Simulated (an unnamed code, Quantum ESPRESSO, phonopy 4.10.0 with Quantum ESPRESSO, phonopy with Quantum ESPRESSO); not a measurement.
# CdF2 (P-3m1): what a setting does to phonons from forces

Wanted: convergence of finite-displacement phonons of CdF2 (P-3m1).

Method: DFT LDA, scalar-relativistic, plane waves, JTH PAW pseudopotentials (first level), in Quantum ESPRESSO 7.5.

**1. Starting point**

The cell holds 3 atoms: 1 Cd and 2 F. Its edges and angles: a = 3.350 Å, b = 3.350 Å, c = 20.000 Å, α = 90.0°, β = 90.0°, γ = 120.0°. Vacuum lies along c.

Structure file:

```cif
data_structure
_symmetry_space_group_name_H-M 'P 1'
_symmetry_Int_Tables_number 1
_cell_length_a 3.3500
_cell_length_b 3.3500
_cell_length_c 20.0000
_cell_angle_alpha 90.000
_cell_angle_beta 90.000
_cell_angle_gamma 120.000
_cell_volume 194.38
loop_
_atom_site_label
_atom_site_type_symbol
_atom_site_fract_x
_atom_site_fract_y
_atom_site_fract_z
_atom_site_occupancy
Cd1 Cd 0.00000 0.00000 0.50000 1
F2 F 0.33333 0.66667 0.54750 1
F3 F 0.66667 0.33333 0.45250 1
```

**2. A first look**

A cheap run with smearing and empty bands tells whether the crystal has a gap, which sets the smearing width and the k meshes later on.

This step: DFT LDA, scalar-relativistic, plane waves, PAW; PAW set soft_1 (unnamed code).

Input file input.yaml:

```yaml
crystal:
  lattice:
    - [3.35, 0.0, 0.0]
    - [-1.675, 2.90119, 0.0]
    - [0.0, 0.0, 20.0]
  atoms:
    - { symbol: Cd, position: [0.0, 0.0, 0.5] }
    - { symbol: F, position: [0.333333, 0.666667, 0.5475] }
    - { symbol: F, position: [0.666667, 0.333333, 0.4525] }
kpoints:
  mp_grid: { grid: [6, 6, 1] }
hamiltonian:
  xc: lda
  pseudopotentials: { kind: paw, paw: { folder: soft_1 }, xc_functional: pbe }
scf:
  occupations: { method: gaussian, width: 0.1 }
output:
  forces: true
  stress: true
  eigenvalues: true
```

Launch:

```console
dft run input.yaml --threads 4 --pin off --max-ram 9216MiB --backend cpu --events-out ev --progress --plain --runs-dir out
```

Numbers of over 12 decimals in the logs are rounded to 6 here.

The program printed:

```text
Warning: the atoms were moved onto the symmetric positions of the space group found under crystal.symmetry.tolerance 1.0e-5 (fractional; no operation is sought that the atoms, as they stand in a round, miss by more than twice it, and no atom is moved by as much as it), and the run uses the moved positions. Before a round's move an operation carried an atom to 3.35e-6 Å from where it should land, the largest such dist [...]
Engine: dft, aarch64-unknown-linux-gnu
Pseudopotentials: kind: paw
Pseudopotential: Cd, paw, valence charge 20, recommended cutoff 420 eV (normal), soft_1/Cd.paw
Pseudopotential: F, paw, valence charge 7, recommended cutoff 420 eV (normal), soft_1/F.paw
Functional definition: SPW92
  exchange = slater_x
  correlation = pw_c
Crystal: 3 atoms, lattice volume = 194.380 Å³
Basis set: ecut = 420 eV, 3847 PW (Γ)
Bands: 21, of which v1, the nominal top of the filled ones, is band 17 counted from 1 (16 counted from 0)
[...]
E_core_change = 0.993073  (= ΣΔE_core)
  E_smearing   = -0.000000  (= −TS)
  E_closure    = -0.000000  (closes the sum)
  Σ components = -9705.827153   (vs F -9705.827153, Δ=0.00e0)
--- Forces (eV/Å), atoms counted from 1 ---
  atom   1  Cd     0.00000000    -0.00000000     0.00000000
  atom   2  F      0.00000000     0.00000000     0.67898815
  atom   3  F     -0.00000000     0.00000000    -0.67898815
  max |Σ_I F_I| component: 1.58e-30 eV/Å
--- Stress (GPa, compression-positive) ---
        2.368218      -0.000000       0.000000
       -0.000000       2.368218       0.000000
        0.000000       0.000000       1.066489
  P = ⅓ Tr σ = 1.9343 GPa (19.343 kbar)
--- Band table (eV; the first three rows and the last of 7) ---
  k-point 0: bands = [... 13 lower, -7.5852, -7.2669, -5.5740, -5.5740, -1.6972, 1.3990, 2.8592, 3.3639]
  k-point 1: bands = [... 13 lower, -7.3701, -7.0950, -6.0527, -5.6759, -0.8452, 1.9861, 3.3397, 3.8929]
  k-point 2: bands = [... 13 lower, -8.0574, -7.1888, -6.3839, -5.7293, 1.0246, 3.3534, 4.6985, 5.2222]
  k-point 6: bands = [... 13 lower, -7.9591, -7.9591, -6.1857, -6.1857, 3.0596, 5.4517, 5.7607, 5.7607]
[key lines of the parts left out:]
SCF converged after 8 iterations
Free energy (F): -9705.827153 eV
Fermi energy:    -3.634726 eV
```

The job ended after 1.1 s (4 threads of Arm Neoverse N1, shared host; peak memory 0.36 GiB; 3.2 s of CPU time).

Numbers from this step:

```
gap on the k-mesh : 3.877 eV
area per atom     : 3.24 Å²
```

A gap of 3.9 eV opens on this mesh, so the crystal is taken as an insulator.

**3. The level's own cell, Quantum ESPRESSO LDA**

A level has its own equilibrium cell, which is sought here. Plane waves with JTH PAW potentials: the basis doesn't move with the atoms and converges with the cutoff.

This step: DFT LDA, scalar-relativistic, plane waves, JTH PAW pseudopotentials (Quantum ESPRESSO 7.5).

Input file relax.py:

```python
import os
import numpy as np
from ase.io import read, write
from ase.calculators.espresso import Espresso, EspressoProfile
from ase.constraints import FixSymmetry
from ase.optimize import BFGS
from ase.filters import FrechetCellFilter

def calculator(label):
    return Espresso(profile=EspressoProfile(command='mpirun -n 4 pw.x -nk 4', pseudo_dir=os.path.abspath('pseudo')), directory=label,
                    pseudopotentials={'Cd': 'Cd.upf', 'F': 'F.upf'}, kpts=(9, 9, 1),
                    input_data=dict(ecutwfc=88.0, ecutrho=440.0, occupations='smearing', smearing='gaussian', degauss=0.002, conv_thr=1e-10,
                                    mixing_beta=0.7, electron_maxstep=200, tprnfor=True, tstress=True, disk_io='none'))

atoms = read('POSCAR')
atoms.set_constraint(FixSymmetry(atoms, symprec=1e-3))
atoms.calc = calculator('relax')
opt = BFGS(FrechetCellFilter(atoms, mask=[1, 1, 0, 0, 0, 1]), trajectory='relax.traj')
if not opt.run(fmax=0.002, steps=80):
    raise RuntimeError('relaxation not converged')
print('cell', atoms.cell.cellpar().round(4), 'volume per atom', round(atoms.get_volume() / len(atoms), 4))
```

Input file POSCAR:

```
Cd F 
 1.0000000000000000
     3.3500000000000001    0.0000000000000000    0.0000000000000000
    -1.6750000000000000    2.9011900000000002    0.0000000000000000
     0.0000000000000000    0.0000000000000000   20.0000000000000000
 Cd  F  
   1   2
Direct
  0.0000000000000000  0.0000000000000000  0.5000000000000000
  0.3333330000000000  0.6666670000000001  0.5475000000000000
  0.6666670000000000  0.3333330000000000  0.4525000000000001
```

Launch:

```console
python relax.py
```

The program printed:

```text
[banners, grids, parts of the stress and lines that vanish by symmetry left out]
[clock times left out]
Step          Energy          fmax
BFGS:    0    -6644.904258        0.958569
BFGS:    1    -6644.938687        0.739943
BFGS:    2    -6644.990190        0.107853
BFGS:    3    -6644.990917        0.049633
[...]
BFGS:    8    -6644.992857        0.010184
BFGS:    9    -6644.992865        0.001005
cell [  3.4427   3.4427  20.      90.      90.     120.    ] volume per atom 68.4268
```

Relaxation path:

| step | energy less that of the first step (eV) | largest force (eV/Å) | volume (Å³) |
| --- | --- | --- | --- |
| 1 | 0.0000 | 0.6690 | 194.38 |
| 2 | -0.0344 | 0.4963 | 196.16 |
| 3 | -0.0859 | 0.0013 | 202.07 |
| 4 | -0.0867 | 0.0496 | 202.81 |
| 5 | -0.0868 | 0.0583 | 203.07 |
| 6 | -0.0874 | 0.0691 | 203.88 |
| 7 | -0.0880 | 0.0602 | 204.76 |
| 8 | -0.0885 | 0.0287 | 205.43 |
| 9 | -0.0886 | 0.0059 | 205.41 |
| 10 | -0.0886 | 0.0001 | 205.28 |

| cell as run | before | after | change |
| --- | --- | --- | --- |
| a (Å) | 3.350 | 3.443 | +2.8 % |
| b (Å) | 3.350 | 3.443 | +2.8 % |

The atoms that moved most (Å, along periodic axes as changes of fractional coordinates times the final cell, across vacuum about the mean position):

| atom | dx | dy | dz | length |
| --- | --- | --- | --- | --- |
| F2 | 0.000 | 0.000 | 0.020 | 0.020 |
| F3 | 0.000 | 0.000 | -0.020 | 0.020 |

Final coordinates:

```
CELL_PARAMETERS angstrom
3.44265 0.00000 0.00000
-1.72133 2.98143 0.00000
0.00000 0.00000 20.00000
ATOMIC_POSITIONS crystal
Cd 0.00000 0.00000 0.50000
F 0.33333 0.66667 0.54848
F 0.66667 0.33333 0.45152
```

Worked out from the results:

```
area per atom : 3.421 Å²
```

The cutoff is raised for this step, since the stress converges more slowly than the forces and a low one would shrink the cell.

**4. Displaced cells, cutoff 65 Ry**

At the zone centre all cells move alike, so single atoms of the unit cell are moved, by 0.02 Å along the few directions that symmetry leaves unlike.

Input file forces.py:

```python
import os
import numpy as np
from ase.io import read, write
from ase.calculators.espresso import Espresso, EspressoProfile
from glob import glob

def calculator(label):
    return Espresso(profile=EspressoProfile(command='mpirun -n 4 pw.x -nk 4', pseudo_dir=os.path.abspath('pseudo')), directory=label,
                    pseudopotentials={'Cd': 'Cd.upf', 'F': 'F.upf'}, kpts=(9, 9, 1),
                    input_data=dict(ecutwfc=65.0, ecutrho=325.0, occupations='smearing', smearing='gaussian', degauss=0.002, conv_thr=1e-10,
                                    mixing_beta=0.7, electron_maxstep=200, tprnfor=True, tstress=False, disk_io='none'))

forces = []
for name in sorted(glob('POSCAR-*')):
    atoms = read(name, format='vasp')
    atoms.calc = calculator(name.replace('POSCAR', 'disp'))
    forces.append(atoms.get_forces())
    print(name, 'energy', round(atoms.get_potential_energy(), 6), 'eV  largest force', round(float(abs(forces[-1]).max()), 5), 'eV/A', flush=True)
np.save('forces.npy', np.array(forces))
```

Input file POSCAR:

```
Cd F 
 1.0000000000000000
     3.4426535072587874    0.0000000000000000    0.0000000000000000
    -1.7213267786293933    2.9814253792799481    0.0000000000000000
     0.0000000000000000    0.0000000000000000   20.0000000000000000
 Cd  F  
   1   2
Direct
  0.0000000000000000  0.0000000000000000  0.5000000000000000
  0.3333333333333334  0.6666666666666667  0.5484842000000000
  0.6666666666666666  0.3333333333333334  0.4515158000000001
```

Input file displace.py:

```python
import phonopy
from phonopy.interface.calculator import read_crystal_structure, write_supercells_with_displacements

cell, info = read_crystal_structure('POSCAR', interface_mode='vasp')
ph = phonopy.Phonopy(cell, supercell_matrix=[1, 1, 1], primitive_matrix='P')
ph.generate_displacements(distance=0.02, is_diagonal=False)
write_supercells_with_displacements('vasp', ph.supercell, ph.supercells_with_displacements)
ph.save('phonopy_disp.yaml')
print(len(ph.supercells_with_displacements), 'displaced supercells of', len(ph.supercell), 'atoms')
```

Launch:

```console
python displace.py
python forces.py
```

The program printed:

```text
POSCAR-001 energy -6644.966161 eV  largest force 0.18357 eV/A
POSCAR-002 energy -6644.965908 eV  largest force 0.20865 eV/A
POSCAR-003 energy -6644.967075 eV  largest force 0.09218 eV/A
POSCAR-004 energy -6644.966797 eV  largest force 0.11953 eV/A
POSCAR-005 energy -6644.966811 eV  largest force 0.11881 eV/A
```

The largest force components lie between 0.092 and 0.21 eV/Å. The forces are taken at 65 Ry, well under the cutoff of the relaxation, so they carry a larger basis error.

**5. From forces to phonons, cutoff 65 Ry**

Forces over shifts give the constants, symmetry fills in the rest, and the drift of the forces is removed so that the acoustic modes vanish at Γ.

Input file phonons.py:

```python
import numpy as np
import phonopy

ph = phonopy.load('phonopy_disp.yaml', produce_fc=False, is_nac=False)
f = np.load('forces.npy')
ph.forces = f - f.mean(axis=1, keepdims=True)
ph.produce_force_constants()
ph.symmetrize_force_constants()
ph.run_qpoints([[0, 0, 0]])
print('THz', np.round(ph.qpoints.frequencies[0], 3))
ph.set_irreps([0, 0, 0], degeneracy_tolerance=0.05)
ph.show_irreps()
```

Launch:

```console
python phonons.py
```

The program printed:

```text
THz [-0.    -0.     0.     7.716  7.716  8.888  8.888  9.278  9.478]

-------------------------------
  Irreducible representations
-------------------------------
q-point: [0. 0. 0.]
Point group: -3m
Point group at q-point: -3m

Original rotation matrices:

     1         2         3         4         5         6
 --------  --------  --------  --------  --------  --------
  1  0  0  -1  0  0   0 -1  0   0  1  0  -1  1  0   1 -1  0
  0  1  0   0 -1  0   1 -1  0  -1  1  0  -1  0  0   1  0  0
  0  0  1   0  0 -1   0  0  1   0  0 -1   0  0  1   0  0 -1

     7         8         9        10        11        12
 --------  --------  --------  --------  --------  --------
  0  1  0   0 -1  0   1 -1  0  -1  1  0  -1  0  0   1  0  0
  1  0  0  -1  0  0   0 -1  0   0  1  0  -1  1  0   1 -1  0
  0  0 -1   0  0  1   0  0 -1   0  0  1   0  0 -1   0  0  1

Transformation matrix:

 1.000  0.000  0.000
 0.000  1.000  0.000
 0.000  0.000  1.000

Rotation matrices after transformation matrix:

     E         i        C3        S6        C3        S6
 --------  --------  --------  --------  --------  --------
  1  0  0  -1  0  0   0 -1  0   0  1  0  -1  1  0   1 -1  0
  0  1  0   0 -1  0   1 -1  0  -1  1  0  -1  0  0   1  0  0
  0  0  1   0  0 -1   0  0  1   0  0 -1   0  0  1   0  0 -1

    C2'       sgd       C2'       sgd       C2'       sgd
 --------  --------  --------  --------  --------  --------
  0  1  0   0 -1  0   1 -1  0  -1  1  0  -1  0  0   1  0  0
  1  0  0  -1  0  0   0 -1  0   0  1  0  -1  1  0   1 -1  0
  0  0 -1   0  0  1   0  0 -1   0  0  1   0  0 -1   0  0  1

Character table:

  1 (  -0.000): Not found. Try adjusting tolerance value in IRREPS.
    ( 3,   0.0) ( 3, 180.0) ( 0,   0.0) ( 0,   0.0) ( 0,   0.0) ( 0,   0.0)
    ( 1, 180.0) ( 1,   0.0) ( 1, 180.0) ( 1,   0.0) ( 1, 180.0) ( 1,   0.0)

  4 (   7.716): Eg
    ( 2,   0.0) ( 2,   0.0) ( 1, 180.0) ( 1, 180.0) ( 1, 180.0) ( 1, 180.0)
    ( 0,   0.0) ( 0,   0.0) ( 0,   0.0) ( 0,   0.0) ( 0,   0.0) ( 0,   0.0)

  6 (   8.888): Eu
    ( 2,   0.0) ( 2, 180.0) ( 1, 180.0) ( 1,   0.0) ( 1, 180.0) ( 1,   0.0)
    ( 0,   0.0) ( 0,   0.0) ( 0,   0.0) ( 0,   0.0) ( 0,   0.0) ( 0,   0.0)

  8 (   9.278): A1g
    ( 1,   0.0) ( 1,   0.0) ( 1,   0.0) ( 1,   0.0) ( 1,   0.0) ( 1,   0.0)
    ( 1,   0.0) ( 1,   0.0) ( 1,   0.0) ( 1,   0.0) ( 1,   0.0) ( 1,   0.0)

  9 (   9.478): A2u
    ( 1,   0.0) ( 1, 180.0) ( 1,   0.0) ( 1, 180.0) ( 1,   0.0) ( 1, 180.0)
    ( 1, 180.0) ( 1,   0.0) ( 1, 180.0) ( 1,   0.0) ( 1, 180.0) ( 1,   0.0)
```

Numbers from this step:

- highest optical zone-centre mode (no LO-TO term): 316.2 cm⁻¹
- lowest optical zone-centre mode: 257.4 cm⁻¹

No LO-TO term; unit eigenvectors of the mass-weighted matrix. Modes at Γ, with each element's share of the kinetic energy:

| mode | frequency (cm⁻¹) | Cd % | F % |
| --- | --- | --- | --- |
| 1 | 0.0 | 75 | 25 |
| 2 | 0.0 | 75 | 25 |
| 3 | 0.0 | 75 | 25 |
| 4 | 257.4 | 0 | 100 |
| 5 | 257.4 | 0 | 100 |
| 6 | 296.5 | 25 | 75 |
| 7 | 296.5 | 25 | 75 |
| 8 | 309.5 | 0 | 100 |
| 9 | 316.2 | 25 | 75 |

Displacements in mode 5 (257.4 cm⁻¹), the largest set to 1:
```
Cd1  0.00  0.00  0.00
F2   0.00  1.00  0.00
F3   0.00 -1.00  0.00
```

Displacements in mode 6 (296.5 cm⁻¹), the largest set to 1:
```
Cd1  0.00 -0.34  0.00
F2   0.00  1.00  0.00
F3   0.00  1.00  0.00
```

The lowest optical mode at Γ lies at 257 cm⁻¹.

**6. Displaced cells, cutoff 20 Ry**

The cutoff sets the plane-wave basis or, with atomic orbitals, the real-space grid on which the energy ripples as atoms move; second derivatives magnify both errors, so it is scanned.

Edit forces.py of step 4 so:

```diff
@@ -8,4 +8,4 @@
     return Espresso(profile=EspressoProfile(command='mpirun -n 4 pw.x -nk 4', pseudo_dir=os.path.abspath('pseudo')), directory=label,
-                    pseudopotentials={'Cd': 'Cd.upf', 'F': 'F.upf'}, kpts=(9, 9, 1),
-                    input_data=dict(ecutwfc=65.0, ecutrho=325.0, occupations='smearing', smearing='gaussian', degauss=0.002, conv_thr=1e-10,
+                    pseudopotentials={'Cd': 'Cd.upf', 'F': 'F.upf'}, kpts=(6, 6, 1),
+                    input_data=dict(ecutwfc=20.0, ecutrho=100.0, occupations='smearing', smearing='gaussian', degauss=0.002, conv_thr=1e-10,
                                     mixing_beta=0.7, electron_maxstep=200, tprnfor=True, tstress=False, disk_io='none'))
```

POSCAR is that of step 4.

displace.py is that of step 4.

Launch:

```console
python displace.py
python forces.py
```

The program printed:

```text
POSCAR-001 energy -6628.568057 eV  largest force 0.62561 eV/A
POSCAR-002 energy -6628.56797 eV  largest force 0.74462 eV/A
POSCAR-003 energy -6628.569147 eV  largest force 0.62671 eV/A
POSCAR-004 energy -6628.556356 eV  largest force 0.7612 eV/A
POSCAR-005 energy -6628.581469 eV  largest force 0.6056 eV/A
```

The largest force components lie between 0.61 and 0.76 eV/Å.

**7. From forces to phonons, cutoff 20 Ry**

phonons.py is that of step 5.

Launch:

```console
python phonons.py
```

The program printed:

```text
THz [-0.    -0.     0.     8.565  8.565  9.763  9.763  9.962  9.994]

-------------------------------
  Irreducible representations
-------------------------------
q-point: [0. 0. 0.]
Point group: -3m
Point group at q-point: -3m

Original rotation matrices:

     1         2         3         4         5         6
 --------  --------  --------  --------  --------  --------
  1  0  0  -1  0  0   0 -1  0   0  1  0  -1  1  0   1 -1  0
  0  1  0   0 -1  0   1 -1  0  -1  1  0  -1  0  0   1  0  0
  0  0  1   0  0 -1   0  0  1   0  0 -1   0  0  1   0  0 -1

     7         8         9        10        11        12
 --------  --------  --------  --------  --------  --------
[...]
Transformation matrix:

 1.000  0.000  0.000
 0.000  1.000  0.000
 0.000  0.000  1.000

Rotation matrices after transformation matrix:

     E         i        C3        S6        C3        S6
 --------  --------  --------  --------  --------  --------
[...]
C2'       sgd       C2'       sgd       C2'       sgd
 --------  --------  --------  --------  --------  --------
[...]
1  0  0  -1  0  0   0 -1  0   0  1  0  -1  1  0   1 -1  0
  0  0 -1   0  0  1   0  0 -1   0  0  1   0  0 -1   0  0  1

Character table:

  1 (  -0.000): Not found. Try adjusting tolerance value in IRREPS.
    ( 3,   0.0) ( 3, 180.0) ( 0,   0.0) ( 0,   0.0) ( 0,   0.0) ( 0,   0.0)
    ( 1, 180.0) ( 1,   0.0) ( 1, 180.0) ( 1,   0.0) ( 1, 180.0) ( 1,   0.0)

  4 (   8.565): Eg
    ( 2,   0.0) ( 2,   0.0) ( 1, 180.0) ( 1, 180.0) ( 1, 180.0) ( 1, 180.0)
[...]
6 (   9.763): Eu
[...]
8 (   9.962): Not found. Try adjusting tolerance value in IRREPS.
    ( 2,   0.0) ( 0,   0.0) ( 2,   0.0) ( 0,   0.0) ( 2,   0.0) ( 0,   0.0)
    ( 0,   0.0) ( 2,   0.0) ( 0,   0.0) ( 2,   0.0) ( 0,   0.0) ( 2,   0.0)
```

The highest optical mode goes from 316 cm⁻¹ in the first run to 333 cm⁻¹ in the same cell.

**8. The two compared: Quantum ESPRESSO LDA JTH PAW 65 (own cell) and Quantum ESPRESSO LDA JTH PAW 20**

Modes are matched by rank at each shared wavevector, so modes of unlike symmetry can be paired where their order differs.

Numbers from this step:

```yaml
root_mean_square_difference: 26.22 cm⁻¹
largest_difference: 29.19 cm⁻¹
```

Mode numbers are those of the first run; the acoustic modes at Γ are left out. Frequencies side by side, by row:

| q (reciprocal lattice) | mode | Quantum ESPRESSO LDA JTH PAW 65 (own cell) (cm⁻¹) | Quantum ESPRESSO LDA JTH PAW 20 (cm⁻¹) |
| --- | --- | --- | --- |
| 0 0 0 | 4 | 257.4 | 285.7 |
| 0 0 0 | 5 | 257.4 | 285.7 |
| 0 0 0 | 6 | 296.5 | 325.7 |
| 0 0 0 | 7 | 296.5 | 325.7 |
| 0 0 0 | 8 | 309.5 | 332.3 |
| 0 0 0 | 9 | 316.2 | 333.4 |

The largest difference on the solved modes is 29.2 cm⁻¹, 9.2 % of the first level's highest frequency, between 296 and 326 cm⁻¹ as paired by rank.

**9. Forces on displaced atoms, cutoff 30 Ry**

Edit forces.py of step 6 so:

```diff
@@ -9,3 +9,3 @@
                     pseudopotentials={'Cd': 'Cd.upf', 'F': 'F.upf'}, kpts=(6, 6, 1),
-                    input_data=dict(ecutwfc=20.0, ecutrho=100.0, occupations='smearing', smearing='gaussian', degauss=0.002, conv_thr=1e-10,
+                    input_data=dict(ecutwfc=30.0, ecutrho=150.0, occupations='smearing', smearing='gaussian', degauss=0.002, conv_thr=1e-10,
                                     mixing_beta=0.7, electron_maxstep=200, tprnfor=True, tstress=False, disk_io='none'))
```

POSCAR is that of step 6.

displace.py is that of step 6.

Launch:

```console
python displace.py
python forces.py
```

The program printed:

```text
POSCAR-001 energy -6643.967582 eV  largest force 0.18152 eV/A
POSCAR-002 energy -6643.967314 eV  largest force 0.20799 eV/A
POSCAR-003 energy -6643.968456 eV  largest force 0.09399 eV/A
POSCAR-004 energy -6643.967875 eV  largest force 0.13789 eV/A
POSCAR-005 energy -6643.968434 eV  largest force 0.11002 eV/A
```

The largest force components lie between 0.094 and 0.21 eV/Å.

(Continued in part 2 of 2.)

[Host names and launcher messages were left out of these logs when they were recorded.]

[Logs are printed without paths, hosts, clocks, repeated set-up lines and the standing remarks that a program may print on its own settings, such as how far it seeks lower states.]

[Hosts, paths, dates, database ids (printed as entryN), source tags and the programs' standing remarks are cut or masked in the printed files.]
